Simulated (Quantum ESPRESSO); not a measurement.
# Ca (Fm-3m): pw.x, ph.x and EPW, part 4 of 5

How strongly do phonons scatter the electrons of Ca (Fm-3m), and how dense must the meshes be?

Quantum ESPRESSO 7.5; DFT LDA, scalar-relativistic, plane waves, PseudoDojo 0.4.1 norm-conserving pseudopotentials.

So far. Step 7 (Wannier functions and couplings): Near the Fermi level the interpolated bands miss those of pw.x by 2 meV r.m.s. and 6 meV at most, each level matched to the nearest interpolated one; the r.m.s. value is under the 60 meV set for going on. Step 9 (Resistivity: fine k 24×24×24, q 12×12×12, adaptive …): ρ(300 K) = 20.1 μΩ cm; the relaxation-time start gave 18.7. One mesh does not show convergence.

## 11. Resistivity: fine k 32×32×32, q 16×16×16, adaptive width, window 0.32 eV

At these temperatures only states within a few k_B T of the Fermi level carry current, so the mesh must be dense; it is refined.

Input file bte-2.in:

```
--
 &inputepw
    prefix='x',
    outdir='./tmp',
    dvscf_dir='./save',
    elph=.true.,
    etf_mem=1,
    nbndsub=9,
    bands_skipped='exclude_bands = 1-4',
    use_ws=.true.,
    vme='wannier',
    asr_typ='crystal',
    nk1=8,
    nk2=8,
    nk3=8,
    nq1=4,
    nq2=4,
    nq3=4,
    amass(1)=40.078,
    epwwrite=.false.,
    epwread=.true.,
    wannierize=.false.,
    nkf1=32,
    nkf2=32,
    nkf3=32,
    nqf1=16,
    nqf2=16,
    nqf3=16,
    mp_mesh_k=.true.,
    scattering=.true.,
    iterative_bte=.true.,
    epmatkqread=.false.,
    assume_metal=.true.,
    int_mob=.false.,
    carrier=.false.,
    ngaussw=-99,
    mob_maxiter=200,
    broyden_beta=0.7,
    fsthick=0.32,
    degaussw=0.0,
    nstemp=6,
    temps=150 200 273 300 400 500,
    restart=.false.,
    selecqread=.false.,
 /
```

Run with:

```console
> OMP_NUM_THREADS=1 mpirun -n 8 epw.x -nk 8 -in bte-2.in > bte-2.out
```

The program printed:

```text
[the first part of the log is left out]
     =============================================================================================
     Start solving iterative Boltzmann Transport Equation
     =============================================================================================
     Iteration number:         1
     =============================================================================================
       Temp     Fermi        DOS        Population SR                 Conductivity
        [K]      [eV]    [states/Ry] [carriers per cell]               [Ohm.cm]^-1
     =============================================================================================
      150.000   5.5789   0.13366E+02   0.00000E+00    0.908910E+05   -0.771549E-13   -0.771549E-13
                                       0.26437E-14   -0.248887E-14    0.908910E+05    0.122172E-11
                                      -0.14676E-14    0.156176E-12    0.850882E-12    0.908910E+05
      200.000   5.5794   0.15578E+02  -0.88818E-15    0.724614E+05    0.447996E-13   -0.995547E-14
                                       0.14988E-14   -0.647106E-13    0.724614E+05   -0.465885E-13
                                      -0.54748E-14    0.497774E-14   -0.206576E-12    0.724614E+05
      273.000   5.5797   0.17139E+02  -0.44409E-15    0.577906E+05   -0.199498E-13    0.493885E-14
                                       0.29005E-14    0.596939E-13    0.577906E+05   -0.557506E-12
                                      -0.32613E-14    0.991658E-14    0.140621E-12    0.577906E+05
      300.000   5.5798   0.17364E+02   0.00000E+00    0.541740E+05    0.273775E-13   -0.223998E-13
                                       0.58981E-14    0.647106E-13    0.541740E+05    0.273853E-12
                                       0.99920E-15   -0.497774E-14    0.822104E-13    0.541740E+05
      400.000   5.5797   0.17184E+02   0.22204E-15    0.450875E+05    0.388886E-16   -0.991658E-14
                                       0.31919E-15   -0.323164E-13    0.450875E+05    0.274864E-12
                                       0.15404E-14   -0.244998E-14    0.547551E-13    0.450875E+05
      500.000   5.5794   0.15749E+02  -0.11102E-15    0.398118E+05    0.149332E-13    0.995547E-14
                                       0.88818E-15    0.000000E+00    0.398118E+05    0.120166E-12
                                      -0.37470E-15    0.248887E-14    0.143810E-12    0.398118E+05
                                                      0.908910E+05    Max error
     [...]
     Iteration number:        22
     =============================================================================================
       Temp     Fermi        DOS        Population SR                 Conductivity
        [K]      [eV]    [states/Ry] [carriers per cell]               [Ohm.cm]^-1
     =============================================================================================
      150.000   5.5789   0.13366E+02   0.88818E-15    0.934156E+05    0.472690E-13   -0.317525E-13
                                      -0.10686E-13    0.495829E-14    0.934156E+05   -0.379552E-13
                                      -0.14017E-14   -0.499718E-14    0.575356E-12    0.934156E+05
      200.000   5.5794   0.15578E+02  -0.88818E-15    0.744792E+05   -0.377219E-14    0.634661E-13
                                       0.55511E-15   -0.124443E-12    0.744792E+05   -0.109432E-12
                                      -0.39205E-14   -0.298664E-13   -0.267553E-13    0.744792E+05
      273.000   5.5797   0.17139E+02   0.00000E+00    0.594079E+05   -0.199498E-13   -0.388886E-16
                                       0.20817E-14    0.298275E-13    0.594079E+05   -0.146765E-12
                                      -0.16098E-14   -0.999436E-14   -0.368275E-12    0.594079E+05
      300.000   5.5798   0.17364E+02   0.44409E-15    0.556924E+05   -0.373719E-13   -0.572828E-13
                                      -0.83267E-15   -0.871493E-13    0.556924E+05    0.209220E-12
                                      -0.12490E-14    0.671605E-13    0.298897E-12    0.556924E+05
      400.000   5.5797   0.17184E+02  -0.22204E-15    0.463544E+05    0.497774E-14   -0.124443E-13
                                      -0.31086E-14    0.298664E-13    0.463544E+05    0.881993E-13
                                      -0.13184E-14    0.174221E-13   -0.292286E-12    0.463544E+05
      500.000   5.5794   0.15749E+02   0.22204E-15    0.409263E+05    0.999436E-14   -0.223609E-13
                                      -0.87430E-15   -0.173832E-13    0.409263E+05   -0.135099E-12
                                      -0.45797E-15    0.547940E-13   -0.147465E-12    0.409263E+05
                                                      0.668988E-06    Max error
```

Run time: 7 min. Hardware: 8 MPI ranks of Arm Neoverse N1, shared host.

This step gave:

```yaml
resistivity_at_300_k: 17.96 μΩ cm
```

Resistivity, by row:

```tsv
T (K)	rho_xx (μΩ cm)	rho_yy	rho_zz	relaxation-time approximation, mean of the axes (μΩ cm)
150	10.7	10.7	10.7	9.906
200	13.43	13.43	13.43	12.48
273	16.83	16.83	16.83	15.75
300	17.96	17.96	17.96	16.85
400	21.57	21.57	21.57	20.45
500	24.43	24.43	24.43	23.42
```

ρ(300 K) = 18.0 μΩ cm, against 20.1 before (-10 %); the relaxation-time start gave 16.8.

## 12. Coupling and Tc: fine k 32×32×32, q 16×16×16, width 0.1 eV, window 0.41 eV

The sum is repeated with other meshes, delta width and window to test it.

Input file a2f-2.in:

```
--
 &inputepw
    prefix='x',
    outdir='./tmp',
    dvscf_dir='./save',
    elph=.true.,
    etf_mem=1,
    nbndsub=9,
    bands_skipped='exclude_bands = 1-4',
    use_ws=.true.,
    vme='wannier',
    asr_typ='crystal',
    nk1=8,
    nk2=8,
    nk3=8,
    nq1=4,
    nq2=4,
    nq3=4,
    amass(1)=40.078,
    epwwrite=.false.,
    epwread=.true.,
    wannierize=.false.,
    nkf1=32,
    nkf2=32,
    nkf3=32,
    nqf1=16,
    nqf2=16,
    nqf3=16,
    mp_mesh_k=.true.,
    ephwrite=.true.,
    eliashberg=.true.,
    liso=.true.,
    limag=.true.,
    tc_linear=.true.,
    tc_linear_solver='lapack',
    fsthick=0.41,
    degaussw=0.1,
    degaussq=0.5,
    nqstep=500,
    muc=0.13,
    wscut=0.3,
    nsiter=500,
    nstemp=7,
    temps=0.5 1.0 2.0 4.0 8.0 16.0 32.0,
 /
```

Run with:

```console
> OMP_NUM_THREADS=1 mpirun -n 8 epw.x -nk 8 -in a2f-2.in > a2f-2.out
```

The program printed:

```text
[the first part of the log is left out]
                  Fermi level (eV) =    0.558040371606393D+01
     DOS(states/spin/eV/Unit Cell) =    0.922022825286129D+00
            Electron smearing (eV) =    0.100000000000000D+00
                 Fermi window (eV) =    0.410000000000000D+00
     Finish writing .ephmat files
     ===================================================================
     Memory usage:  VmHWM =        49Mb
                   VmPeak =       524Mb
     ===================================================================
     Finish writing dos file x.dos
     Finish writing phdos files x.phdos and x.phdos_proj
     ===================================================================
     Solve isotropic Eliashberg equations
     ===================================================================
     Finish reading freq file
                  Fermi level (eV) =     5.5804037161E+00
     DOS(states/spin/eV/Unit Cell) =     9.2202282529E-01
            Electron smearing (eV) =     1.0000000000E-01
                 Fermi window (eV) =     4.1000000000E-01
     Nr irreducible k-points within the Fermi shell =       305 out of       897
           2 bands within the Fermi window
     Finish reading egnv file
     Max nr of q-points =      1496
     Finish reading ikmap files
     Start reading .ephmat files
     Finish reading .ephmat files
     a2f file is not found to estimate initial gap: calculating a2f files
     Finish reading a2f file
     Electron-phonon coupling strength =    0.1254162
     Estimated Tc using McMillan expression = ******** K for muc =   0.1300
     Estimated Tc using Allen-Dynes modified McMillan expression = ******** K
     Estimated Tc using SISSO machine learning model = ******** K
     Estimated w_log =  10.5179 meV
     Estimated BCS superconducting gap using McMillan Tc = ******** meV
     Start: Solving (isotropic) linearized Eliashberg equation with solver = lapack
     For the first Temp.    0.50  K
       Total number of frequency points nsiw(     1) =   1108
       Cutoff frequency wscut =     0.3001
     Superconducting transition temp. Tc is the one which has Max. eigenvalue close to 1
      -----------------------------------------------------------------
             Temp.       Max.         nsiw     wscut    Nr. of iters
             (K)       eigenvalue    (itemp)   (eV)      to Converge
      -----------------------------------------------------------------
             0.50      0.1927453     1108      0.3001        1
             1.00      0.1648348      554      0.3002        1
             2.00      0.1356264      277      0.3005        1
             4.00      0.1052976      139      0.3021        1
             8.00      0.0740557       69      0.3010        1
            16.00      0.0442587       35      0.3075        1
            32.00      0.0189250       17      0.3032        1
      -----------------------------------------------------------------
     Finish: Solving (isotropic) linearized Eliashberg equation
```

Wall time 8.7 min (8 MPI ranks).

## 13. Resistivity: fine k 40×40×40, q 20×20×20, adaptive width, window 0.32 eV

At these temperatures only states within a few k_B T of the Fermi level carry current, so the mesh must be dense; it is refined.

Input file bte-3.in:

```
--
 &inputepw
    prefix='x',
    outdir='./tmp',
    dvscf_dir='./save',
    elph=.true.,
    etf_mem=1,
    nbndsub=9,
    bands_skipped='exclude_bands = 1-4',
    use_ws=.true.,
    vme='wannier',
    asr_typ='crystal',
    nk1=8,
    nk2=8,
    nk3=8,
    nq1=4,
    nq2=4,
    nq3=4,
    amass(1)=40.078,
    epwwrite=.false.,
    epwread=.true.,
    wannierize=.false.,
    nkf1=40,
    nkf2=40,
    nkf3=40,
    nqf1=20,
    nqf2=20,
    nqf3=20,
    mp_mesh_k=.true.,
    scattering=.true.,
    iterative_bte=.true.,
    epmatkqread=.false.,
    assume_metal=.true.,
    int_mob=.false.,
    carrier=.false.,
    ngaussw=-99,
    mob_maxiter=200,
    broyden_beta=0.7,
    fsthick=0.32,
    degaussw=0.0,
    nstemp=6,
    temps=150 200 273 300 400 500,
    restart=.false.,
    selecqread=.false.,
 /
```

Run with:

```console
> OMP_NUM_THREADS=1 mpirun -n 8 epw.x -nk 8 -in bte-3.in > bte-3.out
```

The program printed:

```text
[the first part of the log is left out]
     =============================================================================================
     Start solving iterative Boltzmann Transport Equation
     =============================================================================================
     Iteration number:         1
     =============================================================================================
       Temp     Fermi        DOS        Population SR                 Conductivity
        [K]      [eV]    [states/Ry] [carriers per cell]               [Ohm.cm]^-1
     =============================================================================================
      150.000   5.5784   0.22079E+02   0.88818E-15    0.925796E+05   -0.597304E-13   -0.597304E-13
                                       0.17764E-14   -0.597353E-13    0.925796E+05   -0.263835E-12
                                      -0.39959E-14    0.398195E-13   -0.201584E-12    0.925796E+05
      200.000   5.5791   0.17908E+02   0.88644E-15    0.712753E+05   -0.199158E-13    0.248935E-13
                                       0.24408E-14    0.149381E-13    0.712753E+05    0.920978E-13
                                       0.36585E-14    0.498260E-14    0.696883E-13    0.712753E+05
      273.000   5.5797   0.14637E+02   0.00000E+00    0.561849E+05    0.149332E-13   -0.746660E-14
                                      -0.18943E-14   -0.746660E-14    0.561849E+05    0.227712E-12
                                       0.11796E-14    0.000000E+00   -0.281339E-12    0.561849E+05
      300.000   5.5797   0.14125E+02   0.00000E+00    0.528300E+05   -0.495829E-14   -0.198915E-13
                                       0.24633E-15   -0.246942E-14    0.528300E+05    0.435552E-13
                                       0.85695E-15    0.174415E-13    0.377063E-12    0.528300E+05
      400.000   5.5797   0.14162E+02   0.11449E-15    0.449504E+05    0.472690E-13   -0.522468E-13
                                       0.61756E-15    0.398413E-13    0.449504E+05    0.108888E-12
                                      -0.75634E-15   -0.112193E-13    0.292364E-12    0.449504E+05
      500.000   5.5794   0.16210E+02  -0.55511E-16    0.404110E+05    0.211554E-13    0.404441E-13
                                      -0.38164E-15   -0.174221E-13    0.404110E+05   -0.812771E-13
                                       0.62450E-16    0.111999E-13   -0.481829E-13    0.404110E+05
                                                      0.925796E+05    Max error
     [...]
     Iteration number:        22
     =============================================================================================
       Temp     Fermi        DOS        Population SR                 Conductivity
        [K]      [eV]    [states/Ry] [carriers per cell]               [Ohm.cm]^-1
     =============================================================================================
      150.000   5.5784   0.22079E+02  -0.88818E-15    0.948620E+05    0.995547E-13   -0.398219E-13
                                      -0.22213E-14    0.109510E-12    0.948620E+05    0.786492E-12
                                       0.94282E-15   -0.796438E-13    0.686918E-12    0.948620E+05
      200.000   5.5791   0.17908E+02   0.44409E-15    0.731299E+05   -0.945770E-13    0.348441E-13
                                       0.26628E-14    0.796438E-13    0.731299E+05   -0.256353E-12
                                      -0.11085E-14    0.995547E-14   -0.895992E-13    0.731299E+05
      273.000   5.5797   0.14637E+02  -0.34694E-17    0.577003E+05   -0.248692E-13   -0.149527E-13
                                      -0.11102E-15   -0.423108E-13    0.577003E+05   -0.219701E-12
                                       0.30184E-15    0.373330E-13   -0.439907E-12    0.577003E+05
      300.000   5.5797   0.14125E+02   0.00000E+00    0.542654E+05   -0.124249E-13   -0.273970E-13
                                      -0.12178E-14   -0.246942E-14    0.542654E+05    0.820549E-14
                                      -0.23211E-14    0.497774E-14   -0.523051E-13    0.542654E+05
      400.000   5.5797   0.14162E+02   0.11449E-15    0.461883E+05   -0.348441E-13   -0.622217E-14
                                      -0.10270E-14   -0.373330E-13    0.461883E+05   -0.709327E-13
                                       0.27686E-14    0.373330E-14    0.377375E-12    0.461883E+05
      500.000   5.5794   0.16210E+02  -0.58981E-16    0.415263E+05   -0.236248E-13    0.161971E-13
                                       0.83267E-15   -0.136693E-13    0.415263E+05    0.110405E-12
                                      -0.39552E-15    0.211748E-13    0.102510E-12    0.415263E+05
                                                      0.701591E-06    Max error
```

Elapsed: 20 min, on 8 MPI ranks; 2.6 h of CPU time.

Numbers from this step:

```yaml
resistivity_at_300_k: 18.43 μΩ cm
```

Resistivity, by row:

```tsv
T (K)	rho_xx (μΩ cm)	rho_yy	rho_zz	relaxation-time approximation, mean of the axes (μΩ cm)
150	10.54	10.54	10.54	9.797
200	13.67	13.67	13.67	12.73
273	17.33	17.33	17.33	16.25
300	18.43	18.43	18.43	17.33
400	21.65	21.65	21.65	20.63
500	24.08	24.08	24.08	23.23
```

ρ(300 K) = 18.4 μΩ cm, against 18.0 before (+3 %); the relaxation-time start gave 17.3.

(Part 4 of 5 ends here.)

[The logs of pw.x and epw.x are selected lines.]

[Logs are printed without paths, hosts, clocks, repeated set-up lines and the standing remarks that a program may print on its own settings, such as how far it seeks lower states.]

[Hosts, paths, dates, database ids (printed as entryN), source tags and the programs' standing remarks are cut or masked in the printed files.]
